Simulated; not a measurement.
**C on Ru(0001): change of the work function**

Aim: the work function of Ru(0001) at several coverages of C (fcc site), and the dipole that each adsorbate carries.

Main program and level: unnamed code; plane-wave DFT, PBE, built-in PAW (set soft_1); PAW set soft_1.

Report form: the programs' logs are mostly left out.

## 1. The structure

The cell holds 4 atoms: 4 Ru. Cell: a = 2.700 Å, b = 2.700 Å, c = 24.415 Å, α = 90.0°, β = 90.0°, γ = 60.0°. Vacuum lies along c.

## 2. The clean slab

The bare slab comes first, as the zero from which every change is counted. The two lowest layers are held at bulk places and the upper ones relax. The dipole correction removes the false field that a one-sided slab makes across the periodic vacuum, so each face gets a flat vacuum level of its own.

input.yaml

```yaml
crystal:
  lattice:
    - [2.7, 0.0, 0.0]
    - [1.35, 2.3382685902, 0.0]
    - [0.0, 0.0, 24.4152]
  atoms:
    - { symbol: Ru, position: [0.6666666667, 0.6666666667, 0.3686228251] }
    - { symbol: Ru, position: [0.0, 0.0, 0.4562076084] }
    - { symbol: Ru, position: [0.6666666667, 0.6666666667, 0.5437923916] }
    - { symbol: Ru, position: [0.0, 0.0, 0.6313771749] }
kpoints:
  mp_grid: { grid: [12, 12, 1] }
hamiltonian:
  xc: pbe
  pseudopotentials: { kind: paw, paw: { folder: soft_1 } }
scf:
  occupations: { method: fermi_dirac, width: 0.1 }
  convergence: { dr2_threshold: 1.0e-08 }
efield:
  axis: 3
  dipole_correction: true
  ramp_position: 0.97
  ramp_width: 0.06
relax:
  f_tol: 0.02
  max_steps: 60
  constraints: [{ sites: [0, 1] }]
output:
  write_potential: true
  write_density: true
  volumetric_format: npy
```

The run is started by

```console
dft run input.yaml --threads 4 --pin off --max-ram 16384MiB --backend cpu --events-out ev --progress --plain --runs-dir out
```

Run time: 14 s. Hardware: 4 threads of Arm Neoverse V1, shared host; peak memory 0.45 GiB; 51 s of CPU time.

Relaxation path:

```csv
step,energy less that of the first step (eV),largest force component (eV/Å)
1,0.0000,0.5365
2,-0.0099,0.2666
3,-0.0132,0.0173
```

Forces are held to the 6 operations that the run works with; a distortion that breaks them can't arise in this run.

The atoms that moved most (Å):

```csv
atom,dx,dy,dz,length
Ru4,0.000,0.000,-0.034,0.034
Ru3,0.000,0.000,0.019,0.019
```

Final coordinates:

```cif
data_structure
_symmetry_space_group_name_H-M 'P 1'
_symmetry_Int_Tables_number 1
_cell_length_a 2.7000
_cell_length_b 2.7000
_cell_length_c 24.4152
_cell_angle_alpha 90.000
_cell_angle_beta 90.000
_cell_angle_gamma 60.000
_cell_volume 154.14
loop_
_atom_site_label
_atom_site_type_symbol
_atom_site_fract_x
_atom_site_fract_y
_atom_site_fract_z
_atom_site_occupancy
Ru1 Ru 0.66667 0.66667 0.36862 1
Ru2 Ru 0.00000 0.00000 0.45621 1
Ru3 Ru 0.66667 0.66667 0.54458 1
Ru4 Ru 0.00000 0.00000 0.62999 1
```

Numbers from this step:

| Property | Result |
| --- | --- |
| energy at zero smearing | -23512.8327 eV |
| work function, upper face | 5.046 eV |
| work function, lower face | 5.075 eV |
| dipole along the normal | 0.001018 e·Å |
| step between the vacuum levels | -0.02918 eV |

Running mean over 2.138 Å of the planar mean; the ramp of the sawtooth is left out. Table of electron's electrostatic potential energy less the Fermi level by z:

z (Å), electron's electrostatic potential energy less the Fermi level (eV) and a bar from the least value:
```
        3        5.1 ##############################
        4        5.1 ##############################
        5        5.1 ##############################
        6        5.0 ##############################
        7        3.9 ############################
        8       -6.2 #############
        9      -14.1 ##
       10      -14.5 #
       11      -14.7 #
       12      -14.5 #
       13      -14.7 #
       14      -15.3 
       15      -14.7 #
       16      -11.2 ######
       17        1.8 #########################
       18        4.8 ##############################
       19        5.0 ##############################
       20        5.0 ##############################
       21        5.0 ##############################
```

The relaxation took 3 steps and lowered the energy by 0.013 eV; the largest force on the free atoms ends at 0.017 eV/Å.

The work function of the upper face is 5.05 eV.

## 3. The covered slab, k-mesh 4×4×1, coverage 0.111 ML

System of this step: C/Ru(0001). The cell holds 37 atoms: 36 Ru and 1 C. Its edges and angles: a = 8.100 Å, b = 8.100 Å, c = 26.054 Å, α = 90.0°, β = 90.0°, γ = 60.0°. Vacuum lies along c.

The clean slab as it ended is repeated in the plane and the adsorbate is set on one face; the cell's size fixes the coverage, and the k-mesh shrinks with it to keep the sampling density about even. Adsorbate and upper layers relax, since the dipole depends on the height.

input.yaml

```yaml
crystal:
  lattice:
    - [8.1, 0.0, 0.0]
    - [4.05, 7.0148057706, 0.0]
    - [0.0, 0.0, 26.0541395351]
  atoms:
    - { symbol: Ru, position: [0.2222222222, 0.2222222222, 0.3454345513] }
    - { symbol: Ru, position: [0.0, 0.0, 0.4275098007] }
    - { symbol: Ru, position: [0.2222222222, 0.2222222222, 0.5103241057] }
    - { symbol: Ru, position: [0.0, 0.0, 0.5903574711] }
    - { symbol: Ru, position: [0.2222222222, 0.5555555556, 0.3454345513] }
    - { symbol: Ru, position: [0.0, 0.3333333333, 0.4275098007] }
    - { symbol: Ru, position: [0.2222222222, 0.5555555556, 0.5103241057] }
    - { symbol: Ru, position: [0.0, 0.3333333333, 0.5903574711] }
[... 25 atom lines left out ...]
    - { symbol: Ru, position: [0.6666666667, 0.6666666667, 0.4275098007] }
    - { symbol: Ru, position: [0.8888888889, 0.8888888889, 0.5103241057] }
    - { symbol: Ru, position: [0.6666666667, 0.6666666667, 0.5903574711] }
    - { symbol: C, position: [0.1111111111, 0.1111111111, 0.6545654487] }
kpoints:
  mp_grid: { grid: [4, 4, 1] }
hamiltonian:
  xc: pbe
  pseudopotentials: { kind: paw, paw: { folder: soft_1 } }
scf:
  occupations: { method: fermi_dirac, width: 0.1 }
  convergence: { dr2_threshold: 1.0e-08 }
efield:
  axis: 3
  dipole_correction: true
  ramp_position: 0.97
  ramp_width: 0.06
relax:
  f_tol: 0.02
  max_steps: 60
  constraints:
    - { sites: [0, 1, 4, 5, 8, 9, 12, 13, 16, 17, 20, 21, 24, 25, 28, 29, 32, 33] }
output:
  write_potential: true
  write_density: true
  volumetric_format: npy
```

Wall time 13 min (4 threads); peak memory 8.6 GiB.

Relaxation path:

```csv
step,energy less that of the first step (eV),largest force component (eV/Å)
1,0.0000,4.3433
2,-1.2124,3.1075
3,-1.6854,0.7394
4,-1.7781,0.1397
5,-1.7826,0.0266
6,-1.7832,0.0031
```

Forces are held to the 6 operations that the run works with; a distortion that breaks them can't arise in this run.

The atoms that moved most (Å):

```csv
atom,dx,dy,dz,length
C37,0.000,0.000,-0.527,0.527
Ru4,-0.056,-0.032,0.109,0.127
Ru16,0.056,-0.032,0.109,0.127
Ru8,0.000,0.064,0.109,0.127
Ru24,0.000,-0.042,-0.013,0.043
Ru32,-0.036,0.021,-0.013,0.043
Ru20,0.036,0.021,-0.013,0.043
Ru23,0.005,-0.003,-0.031,0.032
```

Final coordinates:

```
Ru C
1.0
     8.10000    0.00000    0.00000
     4.05000    7.01481    0.00000
     0.00000    0.00000   26.05414
Ru C
36 1
Cartesian
  2.7000 1.5588 9.0000
  0.0000 0.0000 11.1384
  2.6954 1.5562 13.2928
  -0.0558 -0.0322 15.4907
  4.0500 3.8971 9.0000
  1.3500 2.3383 11.1384
  4.0430 3.9012 13.2863
  1.3500 2.4026 15.4907
  5.4000 6.2354 9.0000
  2.7000 4.6765 11.1384
  5.4000 6.2407 13.2928
  2.7090 4.6713 15.3650
  5.4000 1.5588 9.0000
  2.7000 0.0000 11.1384
  5.4000 1.5507 13.2863
  2.7558 -0.0322 15.4907
  6.7500 3.8971 9.0000
  4.0500 2.3383 11.1384
  6.7570 3.9012 13.2863
  4.0860 2.3590 15.3687
  8.1000 6.2354 9.0000
  5.4000 4.6765 11.1384
  8.1053 6.2323 13.2646
  5.4000 4.6350 15.3687
  8.1000 1.5588 9.0000
  5.4000 0.0000 11.1384
  8.1046 1.5562 13.2928
  5.4000 0.0104 15.3650
  9.4500 3.8971 9.0000
  6.7500 2.3383 11.1384
  9.4500 3.9032 13.2646
  6.7140 2.3590 15.3687
  10.8000 6.2354 9.0000
  8.1000 4.6765 11.1384
  10.7947 6.2323 13.2646
  8.0910 4.6713 15.3650
  1.3500 0.7794 16.5274
```

Numbers from this step:

* energy at zero smearing: -211865.6856 eV
* work function, upper face: 5.220 eV
* work function, lower face: 5.077 eV
* dipole along the normal: -0.04470 e·Å
* step between the vacuum levels: 0.1423 eV

Running mean over 2.138 Å of the planar mean; the ramp of the sawtooth is left out. The electron's electrostatic potential energy less the Fermi level by z:

z (Å), electron's electrostatic potential energy less the Fermi level (eV) and a bar from the least value:
```
      3.5        5.1 ##############################
      4.0        5.1 ##############################
      4.5        5.1 ##############################
      5.0        5.1 ##############################
      5.5        5.1 ##############################
      6.0        5.0 ##############################
      6.5        4.8 #############################
      7.0        3.9 ############################
      7.5        0.7 #######################
      8.0       -6.2 #############
      8.5      -12.2 ####
      9.0      -14.1 #
      9.5      -14.4 #
     10.0      -14.6 
     10.5      -14.7 
     11.0      -14.7 
     11.5      -14.8 
     12.0      -14.7 
     12.5      -14.7 
     13.0      -14.8 
     13.5      -14.8 
     14.0      -14.8 
     14.5      -14.8 
     15.0      -14.6 
     15.5      -14.4 #
     16.0      -12.0 ####
     16.5       -5.4 ##############
     17.0        1.0 ########################
     17.5        3.9 ############################
     18.0        4.8 #############################
     18.5        5.1 ##############################
     19.0        5.2 ##############################
     19.5        5.2 ##############################
     20.0        5.2 ##############################
     20.5        5.2 ##############################
     21.0        5.2 ##############################
     21.5        5.2 ##############################
     22.0        5.2 ##############################
     22.5        5.2 ##############################
     23.0        5.2 ##############################
```

The relaxation took 6 steps and lowered the energy by 1.8 eV; the largest force on the free atoms ends at 0.0031 eV/Å.

The covered face has 5.22 eV, +0.17 eV against the clean one; the bare back face has moved by +0.00 eV, a measure of how thin the slab is.

## 4. The covered slab, k-mesh 6×6×1, coverage 0.25 ML

System of this step: C/Ru(0001). The cell holds 17 atoms: 16 Ru and 1 C. Cell: a = 5.400 Å, b = 5.400 Å, c = 26.054 Å, α = 90.0°, β = 90.0°, γ = 60.0°. Vacuum lies along c.

Another coverage, to see how the dipoles act on each other as their distance changes.

input.yaml

```yaml
crystal:
  lattice:
    - [5.4, 0.0, 0.0]
    - [2.7, 4.6765371804, 0.0]
    - [0.0, 0.0, 26.0541395351]
  atoms:
    - { symbol: Ru, position: [0.3333333333, 0.3333333333, 0.3454345513] }
    - { symbol: Ru, position: [0.0, 0.0, 0.4275098007] }
    - { symbol: Ru, position: [0.3333333333, 0.3333333333, 0.5103241057] }
    - { symbol: Ru, position: [0.0, 0.0, 0.5903574711] }
    - { symbol: Ru, position: [0.3333333333, 0.8333333333, 0.3454345513] }
    - { symbol: Ru, position: [0.0, 0.5, 0.4275098007] }
    - { symbol: Ru, position: [0.3333333333, 0.8333333333, 0.5103241057] }
    - { symbol: Ru, position: [0.0, 0.5, 0.5903574711] }
    - { symbol: Ru, position: [0.8333333333, 0.3333333333, 0.3454345513] }
    - { symbol: Ru, position: [0.5, 0.0, 0.4275098007] }
    - { symbol: Ru, position: [0.8333333333, 0.3333333333, 0.5103241057] }
    - { symbol: Ru, position: [0.5, 0.0, 0.5903574711] }
    - { symbol: Ru, position: [0.8333333333, 0.8333333333, 0.3454345513] }
    - { symbol: Ru, position: [0.5, 0.5, 0.4275098007] }
    - { symbol: Ru, position: [0.8333333333, 0.8333333333, 0.5103241057] }
    - { symbol: Ru, position: [0.5, 0.5, 0.5903574711] }
    - { symbol: C, position: [0.1666666667, 0.1666666667, 0.6545654487] }
kpoints:
  mp_grid: { grid: [6, 6, 1] }
hamiltonian:
  xc: pbe
  pseudopotentials: { kind: paw, paw: { folder: soft_1 } }
scf:
  occupations: { method: fermi_dirac, width: 0.1 }
  convergence: { dr2_threshold: 1.0e-08 }
efield:
  axis: 3
  dipole_correction: true
  ramp_position: 0.97
  ramp_width: 0.06
relax:
  f_tol: 0.02
  max_steps: 60
  constraints: [{ sites: [0, 1, 4, 5, 8, 9, 12, 13] }]
output:
  dos: { projected: true, e_range: [-8, 4] }
  write_potential: true
  write_density: true
  volumetric_format: npy
  elf: true
```

Wall time 2.6 min (4 threads); peak memory 2.5 GiB; 10 min of CPU time.

Step by step:

```csv
step,energy less that of the first step (eV),largest force component (eV/Å)
1,0.0000,4.3441
2,-1.1088,3.1148
3,-1.5437,0.7312
4,-1.6167,0.1836
5,-1.6229,0.1030
6,-1.6250,0.0111
```

The run keeps the 6 symmetry operations that it works with, so distortions that break them were not tested.

The atoms that moved most (Å):

```csv
atom,dx,dy,dz,length
C17,0.000,0.000,-0.498,0.498
Ru8,0.000,0.045,0.089,0.100
Ru12,0.039,-0.022,0.089,0.100
Ru4,-0.039,-0.022,0.089,0.100
Ru15,0.000,0.000,-0.061,0.061
Ru16,0.000,0.000,-0.025,0.025
Ru11,0.006,-0.003,-0.005,0.008
Ru3,-0.006,-0.003,-0.005,0.008
```

The relaxed structure:

```xyz
17
Lattice="5.4000 0.0000 0.0000 2.7000 4.6765 0.0000 0.0000 0.0000 26.0541" Properties=species:S:1:pos:R:3
Ru    2.7000    1.5588    9.0000
Ru    0.0000    0.0000   11.1384
Ru    2.6943    1.5555   13.2910
Ru   -0.0387   -0.0224   15.4703
Ru    4.0500    3.8971    9.0000
Ru    1.3500    2.3383   11.1384
Ru    4.0500    3.9037   13.2910
Ru    1.3500    2.3830   15.4703
Ru    5.4000    1.5588    9.0000
Ru    2.7000    0.0000   11.1384
Ru    5.4057    1.5555   13.2910
Ru    2.7387   -0.0224   15.4703
Ru    6.7500    3.8971    9.0000
Ru    4.0500    2.3383   11.1384
Ru    6.7500    3.8971   13.2348
Ru    4.0500    2.3383   15.3558
C     1.3500    0.7794   16.5562
```

This step gave:

```
energy at zero smearing        : -94301.3556 eV
work function, upper face      : 5.482 eV
work function, lower face      : 5.056 eV
dipole along the normal        : -0.05940 e·Å
step between the vacuum levels : 0.4256 eV
```

The density of states has structure finer than the step of the table below, so its rows give means over 0.5 eV, whole bins alone (the curve runs from -8 to 1.98 eV). Peaks (eV: height): -4.36: 44.7, -4.12: 42.3, -3.58: 44.8, -2.80: 41.9, -1.50: 42.6, -1.44: 46.7, 0.78: 60.5.

Table of density of states by energy, zero at the Fermi level; means over each step:

```csv
energy (eV),density of states (states/eV a cell)
-7.5,0.282
-7.0,0.941
-6.5,1.29
-6.0,10.5
-5.5,20.3
-5.0,20.5
-4.5,22.1
-4.0,22.2
-3.5,18.2
-3.0,19.8
-2.5,25.3
-2.0,29.1
-1.5,25.6
-1.0,15.9
-0.5,19.3
0.0,17.6
0.5,20.8
1.0,27.1
1.5,21.4
```

Projected DOS per atom over height of the atomic layer and energy from the Fermi level. Layers: Ru4 Ru4 Ru4 Ru4 C from below.

Ten even steps from '0' (0.00 states/eV) to '9' (2.38 states/eV), each cell a mean:
```
32221
57741
76651
54551
53351
63351
53341
74561
95561
76661
66761
34442
44432
56653
45454
36542
27732
04421
00000
00000
00000
00000
```
Columns: height of the atomic layer (Å) from 9 to 16.6 (not evenly spaced); rows upwards: energy from the Fermi level (eV) from -7.96 to 1.95.

Valence density in the ca plane at fractional y = 0.000, with atoms of Ru within 0.2 Å of it. It is the smooth field of the valence electrons, not physical close to the nuclei.

Ten steps, logarithmic in the rise over the least value, from '0' (0 e/Å³) to '9' (11 e/Å³), each cell a mean:
```
12333347998533332358998520000000000000000000
23343335775333443335776310000000000000000000
24554333443334554323443210000000000000000000
24564323333234654323333210000000000000000000
23444334554334443334664210000000000000000000
12333347887433333347887420000000000000000000
12222358998532222358998521000000000000000000
12333347998533332347997521000000000000000000
23443335776333443335775432100000000000000000
24554333443334554323344432100000000000000000
24564323333234664322333433100000000000000000
23444334554333443334554432100000000000000000
12333346887433333346887431100000000000000000
12222358998532222358998521000000000000000000
```
Columns run along c (16.0 Å, from fractional 0.31 to 0.92 of the cell), rows up along a (5.4 Å). Atoms in or near the plane, at fractional coordinates: Ru at (0.43, 0.00), Ru at (0.59, 0.00), Ru at (0.43, 0.50), Ru at (0.59, 0.51).

ELF in the ca plane at fractional y = 0.000, with atoms of Ru within 0.2 Å of it. It is the smooth field of the valence electrons, not physical close to the nuclei.

Values, 8 rows by 16 columns, each cell a mean:
```
0.30 0.27 0.38 0.54 0.29 0.26 0.29 0.55 0.35 0.10 0.02 0.00 0.00 0.00 0.00 0.00
0.29 0.33 0.27 0.30 0.27 0.37 0.24 0.32 0.28 0.14 0.02 0.00 0.00 0.00 0.00 0.00
0.27 0.30 0.28 0.35 0.27 0.32 0.24 0.37 0.27 0.12 0.02 0.00 0.00 0.00 0.00 0.00
0.33 0.29 0.41 0.56 0.30 0.27 0.31 0.56 0.38 0.12 0.03 0.00 0.00 0.00 0.00 0.00
0.30 0.27 0.38 0.54 0.30 0.26 0.31 0.53 0.40 0.41 0.10 0.01 0.00 0.00 0.00 0.00
0.28 0.33 0.27 0.29 0.26 0.38 0.25 0.26 0.59 0.68 0.20 0.01 0.00 0.00 0.00 0.00
0.27 0.30 0.29 0.35 0.27 0.33 0.26 0.32 0.52 0.64 0.18 0.01 0.00 0.00 0.00 0.00
0.34 0.29 0.41 0.56 0.31 0.28 0.32 0.56 0.39 0.30 0.07 0.00 0.00 0.00 0.00 0.00
```
Columns run along c (16.0 Å, from fractional 0.31 to 0.92 of the cell), rows up along a (5.4 Å). Atoms in or near the plane, at fractional coordinates: Ru at (0.43, 0.00), Ru at (0.59, 0.00), Ru at (0.43, 0.50), Ru at (0.59, 0.51).

Electrostatic potential energy in the ca plane at fractional y = 0.000, with atoms of Ru within 0.2 Å of it. With pseudopotentials it is smooth inside the atoms' cores, unlike the true potential.

Ten even steps from '0' (-80 eV) to '9' (10 eV), each cell a mean:
```
99999973002799999972002799999999999999999999
99888986446898888986336899999999999999999999
98667998888997668998888999999999999999999999
98657899989987568999889999999999999999999999
98778998667998778997667999999999999999999999
99989984113799889984113799999999999999999999
99999972001699999972001699999999999999999999
99999973002799999973002799999999999999999999
99888986436898888987446899999999999999999999
98667998888998668999888899999999999999999999
98657899989997557999999889999999999999999999
98778998667998778998778899999999999999999999
99999984114899889985114899999999999999999999
99999972001699999972001699999999999999999999
```
Columns run along c (16.0 Å, from fractional 0.31 to 0.92 of the cell; values clipped at the 3rd and 97th percentile), rows up along a (5.4 Å). Atoms in or near the plane, at fractional coordinates: Ru at (0.43, 0.00), Ru at (0.59, 0.00), Ru at (0.43, 0.50), Ru at (0.59, 0.51).

The relaxation took 6 steps and lowered the energy by 1.6 eV; the largest force on the free atoms ends at 0.011 eV/Å.

By hand: a sheet of dipoles makes a step −p/(ε₀A) in the electron's potential. With e/ε₀ = 180.95 V·Å, p = -0.05940 e·Å and A = 25.25 Å², that is −180.95 × (-0.05940) / 25.25 = +0.426 eV, and the two vacuum levels of the run differ by +0.426 eV.

The covered face has 5.48 eV, +0.44 eV against the clean one; the bare back face has moved by -0.02 eV, a measure of how thin the slab is.

[end of part 1 of 2]

[Logs are printed without paths, hosts, clocks, repeated set-up lines and the standing remarks that a program may print on its own settings, such as how far it seeks lower states.]

[Hosts, paths, dates, database ids (printed as entryN), source tags and the programs' standing remarks are cut or masked in the printed files.]

[Maps of the electrostatic potential energy from the program leave out the sawtooth potential of an applied field or a dipole correction, so their vacuum need not be flat; planar profiles and work functions include it.]

[The density of states shown here was stored with 400 of the rows of the run's finer table, so its peaks can read low, often by over a quarter, or be missed, and its means over a window can be off by a tenth or more.]
